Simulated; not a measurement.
# Random rock-salt alloy of LiF and LiH (64 atoms) in motion

How do the atoms of random rock-salt alloy of LiF and LiH (64 atoms) move, and what local order do they keep?

Method: Kohn-Sham DFT, PBE, PAW (set soft_2), plane waves.

## (1) The starting structure

The cell holds 64 atoms: 32 Li, 28 H and 4 F. Its edges and angles: a = 8.152 Å, b = 8.152 Å, c = 8.152 Å, α = 90.0°, β = 90.0°, γ = 90.0°. It derives from LiF (rock-salt) and LiH, repeated 2×2×2. Rock-salt LiF, 2 x 2 x 2 conventional cells, 28 of 32 F sites given to H at random (x = 0.875), lattice by Vegard's rule (a = 4.076 Å); not relaxed, displaced by a Gaussian of 0.02 Å.

Before any run, some limits are plain. The host structure and its lattice constant were typed by rule, without a check against the phase diagram. The Brillouin zone is sampled at Γ only, in a cell whose shortest periodic width is 8 Å.

## (2) Dynamics started at 300 K

A Nosé–Hoover thermostat steers the temperature while disturbing the dynamics little. The time step is 0.5 fs, short enough for the stretching of bonds to hydrogen.

File input.yaml:

```yaml
crystal:
  lattice:
    - [8.152, 0.0, 0.0]
    - [0.0, 8.152, 0.0]
    - [0.0, 0.0, 8.152]
  atoms:
    - { symbol: Li, position: [0.99941, 0.00189, 0.99933] }
    - { symbol: H, position: [0.24761, 0.99982, 0.99748] }
    - { symbol: Li, position: [0.00057, 0.24557, 0.24974] }
    - { symbol: F, position: [0.2468, 0.24986, 0.24851] }
    - { symbol: Li, position: [0.2507, 0.0014, 0.24705] }
    - { symbol: H, position: [0.99766, 0.99888, 0.25477] }
    - { symbol: Li, position: [0.25313, 0.24827, 0.99545] }
    - { symbol: H, position: [0.99767, 0.25236, 0.00042] }
    - { symbol: Li, position: [0.00312, 0.99959, 0.50193] }
    - { symbol: H, position: [0.25157, 0.99957, 0.50112] }
    - { symbol: Li, position: [0.99407, 0.2487, 0.74471] }
    - { symbol: H, position: [0.2501, 0.24931, 0.75112] }
    - { symbol: Li, position: [0.24452, 0.9975, 0.75001] }
    - { symbol: H, position: [0.00151, 0.99873, 0.74485] }
    - { symbol: Li, position: [0.25115, 0.24926, 0.5044] }
    - { symbol: F, position: [0.00105, 0.25093, 0.50174] }
    - { symbol: Li, position: [0.00287, 0.50433, 0.99792] }
    - { symbol: H, position: [0.24856, 0.49979, 0.99638] }
    - { symbol: Li, position: [0.99969, 0.75392, 0.24975] }
    - { symbol: H, position: [0.25224, 0.75272, 0.25221] }
    - { symbol: Li, position: [0.24956, 0.49994, 0.25352] }
    - { symbol: H, position: [0.99384, 0.5008, 0.2507] }
    - { symbol: Li, position: [0.24723, 0.74868, 0.00162] }
    - { symbol: H, position: [0.99983, 0.7487, 0.99732] }
    - { symbol: Li, position: [0.99873, 0.49845, 0.49663] }
    - { symbol: H, position: [0.2494, 0.49641, 0.50178] }
    - { symbol: Li, position: [0.00125, 0.74775, 0.75175] }
    - { symbol: H, position: [0.24995, 0.7477, 0.75303] }
    - { symbol: Li, position: [0.24636, 0.50349, 0.74743] }
    - { symbol: H, position: [0.00167, 0.49912, 0.75271] }
    - { symbol: Li, position: [0.25035, 0.74909, 0.49654] }
    - { symbol: H, position: [0.99905, 0.74837, 0.50105] }
    - { symbol: Li, position: [0.50345, 0.00577, 0.99985] }
    - { symbol: H, position: [0.74683, 0.99799, 0.99726] }
    - { symbol: Li, position: [0.50014, 0.24776, 0.24933] }
    - { symbol: H, position: [0.74749, 0.24912, 0.25081] }
    - { symbol: Li, position: [0.75447, 0.00134, 0.24768] }
    - { symbol: H, position: [0.50054, 0.99901, 0.24748] }
    - { symbol: Li, position: [0.75439, 0.24838, 0.00191] }
    - { symbol: F, position: [0.49728, 0.25087, 0.99785] }
    - { symbol: Li, position: [0.49949, 0.99992, 0.50082] }
    - { symbol: H, position: [0.74984, 0.00138, 0.49876] }
    - { symbol: Li, position: [0.5005, 0.25011, 0.74796] }
    - { symbol: H, position: [0.74365, 0.25141, 0.74915] }
    - { symbol: Li, position: [0.74746, 0.00302, 0.7546] }
    - { symbol: H, position: [0.50149, 0.99488, 0.74855] }
    - { symbol: Li, position: [0.74352, 0.24524, 0.49985] }
    - { symbol: H, position: [0.49506, 0.25161, 0.49997] }
    - { symbol: Li, position: [0.50026, 0.49927, 0.00174] }
    - { symbol: H, position: [0.75374, 0.49784, 0.99747] }
    - { symbol: Li, position: [0.50063, 0.75218, 0.24649] }
    - { symbol: H, position: [0.747, 0.74783, 0.25265] }
    - { symbol: Li, position: [0.74869, 0.49995, 0.2502] }
    - { symbol: H, position: [0.49957, 0.49635, 0.2498] }
    - { symbol: Li, position: [0.75022, 0.75116, 0.99881] }
    - { symbol: H, position: [0.50219, 0.74979, 0.99873] }
    - { symbol: Li, position: [0.49948, 0.5046, 0.49926] }
    - { symbol: H, position: [0.74945, 0.50135, 0.49472] }
    - { symbol: Li, position: [0.50029, 0.74983, 0.74819] }
    - { symbol: F, position: [0.7504, 0.74917, 0.74905] }
    - { symbol: Li, position: [0.74949, 0.50095, 0.75065] }
    - { symbol: H, position: [0.50148, 0.49843, 0.74865] }
    - { symbol: Li, position: [0.74674, 0.75371, 0.50105] }
    - { symbol: H, position: [0.50025, 0.74914, 0.50082] }
kpoints:
  mp_grid: { grid: [1, 1, 1] }
hamiltonian:
  xc: pbe
scf:
  occupations: { method: gaussian, width: 0.025 }
output:
  forces: true
  stress: true
md:
  timestep: 0.5
  n_steps: 400
  ensemble: nvt_nose_hoover
  temperature: 300
  initial_velocities: maxwell_boltzmann
  seed: 8309
```

Launch:

```
dft run input.yaml --threads 4 --pin off --max-ram 8192MiB --backend cpu --events-out ev --progress --plain --runs-dir out
```

Numbers of over 12 decimals in the logs are rounded to 6 here.

What it wrote:

```text
Warning: md: disabling space-group detection — thermal motion breaks the input geometry's symmetry, so no spatial operation reduces the k-mesh or symmetrises the density; time reversal is kept, so that k and −k are solved as one point where they differ and the mesh holds both, and exact exchange and, on two spinor components, a DFT+U term hold to it where the run has them: [...]
Warning: output.stress: scf.convergence.dr2_threshold = 6.4e-8 eV (the default of an md: trajectory) is looser than the 6.4e-9 eV advised for a printed stress (1e-10 eV for each atom of the cell: 64). What an SCF threshold leaves in a stress goes as its square root, and in the free energy as the threshold itself, and one threshold admits the most on a small cell: [...]
Engine: dft, x86_64-unknown-linux-gnu
Pseudopotentials: kind: paw
Pseudopotential: Li, paw, valence charge 3, recommended cutoff 420 eV (normal), Li.paw
Pseudopotential: H, paw, valence charge 1, recommended cutoff 420 eV (normal), H.paw
Pseudopotential: F, paw, valence charge 7, recommended cutoff 420 eV (normal), F.paw
[... 5 lines on functional and potentials left out ...]
Crystal: 64 atoms, lattice volume = 541.742 Å³
Basis set: ecut = 420 eV, 10635 PW (Γ), exchange–correlation on 120×120×120 points (8 copies of the dense FFT grid, shifted against one another)
Bands: 140, of which v1, the nominal top of the filled ones, is band 76 counted from 1 (75 counted from 0)
Symmetry: 1 space group operations
k-points: 1
[... 7 lines on functional and potentials left out ...]
Initial density: superposition of atomic densities (neutral atoms: chi_scale 0, normalization atom), corrected by the library's trained network
Initial wavefunctions: pseudopotential atomic-orbital guess
Functional: x = pbe(κ = 0.804, μ = 0.219515), c = pbe(β = 0.066725)
SCF iter   1: F=—  HF=-10261.147637 eV  |F-HF|=—  |Δ(HF+E_count)|=         —  Δρ=3.49e-3  dr2=7.60e-2  ethr=1.77e-3  ⟨swp⟩=6.0  Hψ=641  notcnv=0  defer=43
preconditioner: auto → Resta (q_TF=auto, 2.207 Å⁻¹)  ε∞=2.6  [insulator: Δε(μ)=3.524 eV  Ē_g=11.340 eV  σ=0.025 eV  W_gap=1.00  n_scr=92 (ndim 8)  ℏωp=14.3 eV  f_vac=0.000  D(μ)=0.00/eV (n_scr^D=0)  ε∞_Penn≈2.6]
SCF iter   2: F=—  HF=-10261.131156 eV  |F-HF|=—  |Δ(HF+E_count)|=   1.65e-2  Δρ=1.72e-3  dr2=1.70e-2  ethr=5.00e-5  ⟨swp⟩=2.0  Hψ=199  notcnv=0  defer=59
SCF iter   3: F=—  HF=-10261.131219 eV  |F-HF|=—  |Δ(HF+E_count)|=   6.26e-5  Δρ=1.03e-3  dr2=3.94e-3  ethr=1.12e-5  ⟨swp⟩=2.0  Hψ=130  notcnv=0  defer=59
SCF iter   4: F=—  HF=-10261.130712 eV  |F-HF|=—  |Δ(HF+E_count)|=   5.07e-4  Δρ=1.98e-4  dr2=1.18e-4  ethr=2.59e-6  ⟨swp⟩=2.0  Hψ=116  notcnv=0  defer=59
SCF iter   5: F=—  HF=-10261.130838 eV  |F-HF|=—  |Δ(HF+E_count)|=   1.26e-4  Δρ=3.62e-5  dr2=4.56e-6  ethr=7.75e-8  ⟨swp⟩=2.0  Hψ=123  notcnv=0  defer=59
SCF iter   6: F=—  HF=-10261.129713 eV  |F-HF|=—  |Δ(HF+E_count)|=   1.13e-3  Δρ=2.08e-5  dr2=1.51e-6  ethr=3.00e-9  ⟨swp⟩=2.0  Hψ=157  notcnv=0  defer=59
SCF iter   7: F=—  HF=-10261.129713 eV  |F-HF|=—  |Δ(HF+E_count)|=   3.08e-7  Δρ=7.80e-6  dr2=2.35e-7  ethr=9.90e-10  ⟨swp⟩=2.0  Hψ=116  notcnv=0  defer=59
SCF iter   8: F=-10261.129713 eV  HF=-10261.129713 eV  |F-HF|=3.30e-9  |Δ(HF+E_count)|=   3.15e-7  Δρ=3.86e-6  dr2=5.02e-8  ethr=4.21e-11  ⟨swp⟩=4.0  Hψ=317  notcnv=0
SCF 1 converged in 8 iterations: F = -10261.129713 eV  dr2 = 5.02e-8
  greatest PAW one-centre occupation: 1.000 electrons in one spin orbital (limit 2), on the Li atom at site 6 (counted from 0), in its partial waves of l = 0
md step     0: t =     0.00 fs  T =   300.0 K  F+E_penalty+E_count = -10261.12971320 eV  E_kin = 2.443014 eV  conserved = -10258.68669922 eV  P_inst = 0.1606 GPa  (8 SCF iters)
[... from here on, the SCF cycles and remarks between the steps are left out ...]
md step     1: t =     0.50 fs  T =   299.9 K  F+E_penalty+E_count = -10261.12920443 eV  E_kin = 2.442507 eV  conserved = -10258.68669756 eV  P_inst = 0.1580 GPa  (6 SCF iters)
md step     2: t =     1.00 fs  T =   298.1 K  F+E_penalty+E_count = -10261.11411777 eV  E_kin = 2.427441 eV  conserved = -10258.68667645 eV  P_inst = 0.1588 GPa  (6 SCF iters)
md step     3: t =     1.50 fs  T =   294.5 K  F+E_penalty+E_count = -10261.08480333 eV  E_kin = 2.398168 eV  conserved = -10258.68663679 eV  P_inst = 0.1630 GPa  (6 SCF iters)
md step     4: t =     2.00 fs  T =   289.2 K  F+E_penalty+E_count = -10261.04192617 eV  E_kin = 2.355352 eV  conserved = -10258.68657888 eV  P_inst = 0.1704 GPa  (6 SCF iters)
md step     5: t =     2.50 fs  T =   282.4 K  F+E_penalty+E_count = -10260.98645110 eV  E_kin = 2.299963 eV  conserved = -10258.68650014 eV  P_inst = 0.1809 GPa  (3 SCF iters)
md step     6: t =     3.00 fs  T =   274.2 K  F+E_penalty+E_count = -10260.91961962 eV  E_kin = 2.233240 eV  conserved = -10258.68640553 eV  P_inst = 0.1943 GPa  (3 SCF iters)
md step     7: t =     3.50 fs  T =   264.8 K  F+E_penalty+E_count = -10260.84292059 eV  E_kin = 2.156667 eV  conserved = -10258.68630232 eV  P_inst = 0.2104 GPa  (3 SCF iters)
md step     8: t =     4.00 fs  T =   254.4 K  F+E_penalty+E_count = -10260.75805326 eV  E_kin = 2.071947 eV  conserved = -10258.68618877 eV  P_inst = 0.2288 GPa  (3 SCF iters)
md step     9: t =     4.50 fs  T =   243.3 K  F+E_penalty+E_count = -10260.66688437 eV  E_kin = 1.980950 eV  conserved = -10258.68606615 eV  P_inst = 0.2492 GPa  (3 SCF iters)
md step    10: t =     5.00 fs  T =   231.6 K  F+E_penalty+E_count = -10260.57140075 eV  E_kin = 1.885657 eV  conserved = -10258.68593973 eV  P_inst = 0.2715 GPa  (6 SCF iters)
md step    11: t =     5.50 fs  T =   219.6 K  F+E_penalty+E_count = -10260.47365758 eV  E_kin = 1.788124 eV  conserved = -10258.68581210 eV  P_inst = 0.2952 GPa  (3 SCF iters)
md step    12: t =     6.00 fs  T =   207.6 K  F+E_penalty+E_count = -10260.37572323 eV  E_kin = 1.690416 eV  conserved = -10258.68568642 eV  P_inst = 0.3200 GPa  (3 SCF iters)
md step    13: t =     6.50 fs  T =   195.8 K  F+E_penalty+E_count = -10260.27962362 eV  E_kin = 1.594556 eV  conserved = -10258.68556765 eV  P_inst = 0.3453 GPa  (2 SCF iters)
md step    14: t =     7.00 fs  T =   184.5 K  F+E_penalty+E_count = -10260.18728585 eV  E_kin = 1.502469 eV  conserved = -10258.68545833 eV  P_inst = 0.3709 GPa  (3 SCF iters)
md step    15: t =     7.50 fs  T =   173.9 K  F+E_penalty+E_count = -10260.10048420 eV  E_kin = 1.415925 eV  conserved = -10258.68536111 eV  P_inst = 0.3967 GPa  (2 SCF iters)
md step    16: t =     8.00 fs  T =   164.1 K  F+E_penalty+E_count = -10260.02078966 eV  E_kin = 1.336493 eV  conserved = -10258.68527937 eV  P_inst = 0.4220 GPa  (2 SCF iters)
md step    17: t =     8.50 fs  T =   155.4 K  F+E_penalty+E_count = -10259.94952544 eV  E_kin = 1.265493 eV  conserved = -10258.68521541 eV  P_inst = 0.4467 GPa  (3 SCF iters)
md step    18: t =     9.00 fs  T =   147.8 K  F+E_penalty+E_count = -10259.88772952 eV  E_kin = 1.203961 eV  conserved = -10258.68517078 eV  P_inst = 0.4703 GPa  (2 SCF iters)
md step    19: t =     9.50 fs  T =   141.5 K  F+E_penalty+E_count = -10259.83612682 eV  E_kin = 1.152621 eV  conserved = -10258.68514774 eV  P_inst = 0.4928 GPa  (2 SCF iters)
md step    20: t =    10.00 fs  T =   136.5 K  F+E_penalty+E_count = -10259.79511198 eV  E_kin = 1.111869 eV  conserved = -10258.68514562 eV  P_inst = 0.5138 GPa  (7 SCF iters)
md step    21: t =    10.50 fs  T =   132.8 K  F+E_penalty+E_count = -10259.76474321 eV  E_kin = 1.081765 eV  conserved = -10258.68516298 eV  P_inst = 0.5333 GPa  (3 SCF iters)
md step    22: t =    11.00 fs  T =   130.4 K  F+E_penalty+E_count = -10259.74474874 eV  E_kin = 1.062040 eV  conserved = -10258.68520002 eV  P_inst = 0.5510 GPa  (2 SCF iters)
md step    23: t =    11.50 fs  T =   129.2 K  F+E_penalty+E_count = -10259.73454502 eV  E_kin = 1.052113 eV  conserved = -10258.68525476 eV  P_inst = 0.5669 GPa  (3 SCF iters)
[...]
md step   393: t =   196.50 fs  T =   214.3 K  F+E_penalty+E_count = -10259.44870151 eV  E_kin = 1.745016 eV  conserved = -10258.68557490 eV  P_inst = 0.8397 GPa  (3 SCF iters)
md step   394: t =   197.00 fs  T =   214.1 K  F+E_penalty+E_count = -10259.44377086 eV  E_kin = 1.743735 eV  conserved = -10258.68556469 eV  P_inst = 0.8356 GPa  (2 SCF iters)
md step   395: t =   197.50 fs  T =   213.9 K  F+E_penalty+E_count = -10259.43802642 eV  E_kin = 1.741639 eV  conserved = -10258.68555116 eV  P_inst = 0.8299 GPa  (3 SCF iters)
md step   396: t =   198.00 fs  T =   213.5 K  F+E_penalty+E_count = -10259.43165859 eV  E_kin = 1.738917 eV  conserved = -10258.68553393 eV  P_inst = 0.8226 GPa  (3 SCF iters)
md step   397: t =   198.50 fs  T =   213.2 K  F+E_penalty+E_count = -10259.42490939 eV  E_kin = 1.735809 eV  conserved = -10258.68551388 eV  P_inst = 0.8138 GPa  (2 SCF iters)
md step   398: t =   199.00 fs  T =   212.8 K  F+E_penalty+E_count = -10259.41806905 eV  E_kin = 1.732605 eV  conserved = -10258.68549182 eV  P_inst = 0.8034 GPa  (3 SCF iters)
md step   399: t =   199.50 fs  T =   212.4 K  F+E_penalty+E_count = -10259.41146963 eV  E_kin = 1.729636 eV  conserved = -10258.68546795 eV  P_inst = 0.7917 GPa  (2 SCF iters)
md step   400: t =   200.00 fs  T =   212.1 K  F+E_penalty+E_count = -10259.40547489 eV  E_kin = 1.727267 eV  conserved = -10258.68544302 eV  P_inst = 0.7785 GPa  (6 SCF iters)
SCF converged after 6 iterations
Free energy (F): -10259.405475 eV
Harris-Foulkes:  -10259.405475 eV  (|F-HF|=4.17e-9)
Internal energy: -10259.405475 eV  (E = F + TS)
E sigma→0 (E₀):  -10259.405475 eV
Fermi energy:    2.783200 eV
--- Per-component energies (eV) ---
  E_band       = -3104.720655
  E_kinetic    = 1927.650989
  E_local      = -7386.055294  (includes V_loc(G=0)·N_el)
  E_nonlocal   = -727.598076
  E_hartree    = 2485.269653
  E_xc         = -932.242448
  E_vxc        = -1200.133136  (∫ρ·V_xc dr)
  E_paw        = -1489.434217  (= ΣΔE_a)
  E_vpaw       = -689.098382  (= ΣTr[D̂ρ^β])
  E_aug_tail   = -0.024965  (compensation charges beyond the density's cutoff)
  E_ewald      = -4136.971115
  E_smearing   = -0.000000  (= −TS)
  E_closure    = 0.000000  (closes the sum)
  Σ components = -10259.405475   (vs F -10259.405475, Δ=0.00e0)
--- Forces (eV/Å), atoms counted from 1 ---
  atom   1  Li     0.00261058    -0.07468985     0.11877922
  atom   2  H      0.49813643     0.02685453    -0.32220219
  atom   3  Li     0.76364675    -0.30550344     0.28294475
  atom   4  F      0.41757175     0.22567975    -0.20647434
  atom   5  Li    -0.17030530     0.54334136     0.44710390
  atom   6  H     -0.23129683    -0.48488742    -0.05639701
  atom   7  Li     0.12958161     0.34109405     0.12192954
  atom   8  H     -0.02242212     0.28500004     0.27901389
  atom   9  Li     0.24006651     0.28941596    -0.27307132
  atom  10  H     -0.26409393     0.03438156    -0.31877246
  atom  11  Li     0.03156349     0.09797087    -0.42108357
  atom  12  H     -0.04938056    -0.14182025     0.14993402
  atom  13  Li    -0.15011107     0.09177938     0.12409652
  atom  14  H     -0.01022561     0.32793266    -0.28945407
[...]
atom  63  Li    -0.06381321    -0.25555310    -0.12307861
  atom  64  H     -0.11754442     0.38364730    -0.06532673
  max |Σ_I F_I| component: 1.15e-4 eV/Å
--- Stress (GPa, compression-positive) ---
        0.425991       0.053718       0.099655
        0.053718       0.395090       0.041391
        0.099655       0.041391       0.476587
  P = ⅓ Tr σ = 0.4326 GPa (4.326 kbar)
--- MD trajectory: 400 steps, t = 0.0 → 200.0 fs ---
  final state: T = 212.1 K   F+E_penalty+E_count = -10259.40547489 eV   E_kin = 1.727267 eV
  conserved energy: peak-to-peak 1.554e-3 eV (2.428e-5 eV/atom) over 200.0 fs
```

It took 4.5 min on 4 threads of AMD EPYC 9R45, shared host; peak memory 0.67 GiB; 10 min of CPU time.

The program notes that the SCF threshold is loose for the stress and it switched symmetry off.

Rows from the run:

```
time (fs)  T (K)  potential (meV/atom)  conserved (meV/atom)
      0.0    300                   0.0                  0.00
     13.5    134                  21.2                  0.02
     26.5    102                  25.6                  0.02
     40.0    150                  20.1                  0.01
     53.5    165                  19.5                  0.02
     66.5    206                  15.6                  0.01
     80.0    168                  21.8                  0.02
     93.5    178                  21.6                  0.01
    106.5    166                  24.0                  0.02
    120.0    183                  22.9                  0.02
    133.5    186                  23.7                  0.02
    146.5    204                  22.5                  0.02
    160.0    236                  19.8                  0.02
    173.5    179                  28.5                  0.02
    186.5    199                  27.1                  0.02
    200.0    212                  26.9                  0.02
```

Mean square displacement from the first frame to the last: Li 0.030 Å², H 0.031 Å², F 0.0096 Å².

Table of mean square displacement by time lag:

```
time lag (fs)   F (Å²)   H (Å²)  Li (Å²)
          0.5   4.9e-6   1.1e-4   1.7e-5
          4.5   3.9e-4  0.00868  0.00137
          8.5  0.00137   0.0276  0.00473
         12.5  0.00288   0.0498  0.00981
         21.0  0.00746   0.0763   0.0245
         25.0   0.0100   0.0723   0.0324
         29.5   0.0131   0.0589   0.0413
         33.5   0.0159   0.0452   0.0489
         37.5   0.0187   0.0349   0.0559
         41.5   0.0215   0.0304   0.0619
         46.0   0.0245   0.0321   0.0673
         54.0   0.0295   0.0434   0.0731
         58.5   0.0319   0.0492   0.0741
         62.5   0.0338   0.0528   0.0739
         66.5   0.0353   0.0550   0.0726
         70.5   0.0365   0.0559   0.0706
         75.0   0.0373   0.0548   0.0675
         79.0   0.0375   0.0519   0.0642
         87.5   0.0363   0.0429   0.0557
         91.5   0.0351   0.0398   0.0513
         95.5   0.0334   0.0387   0.0468
        100.0   0.0311   0.0401   0.0418
```

The drift taken off is the plain mean over atoms, not the centre of mass, so with hydrogen in the cell the heavy atoms' values at short lags are too large.

Over the second half of 200 fs the temperature averages 197 K with swings of 20 K r.m.s. The conserved energy stays within 0.024 meV/atom, peak to peak. From first frame to last H has the largest mean square displacement, 0.031 Å² at the end; the farthest move is 0.30 Å. The mean temperature of 197 K lies well off the 300 K of the input, so the thermostat hasn't yet brought the run to equilibrium. The run spans 0.20 ps, too short for its means to be equilibrium values.

[end of part 1 of 2]

[Logs are printed without paths, hosts, clocks, repeated set-up lines and the standing remarks that a program may print on its own settings, such as how far it seeks lower states.]

[Hosts, paths, dates, database ids (printed as entryN), source tags and the programs' standing remarks are cut or masked in the printed files.]
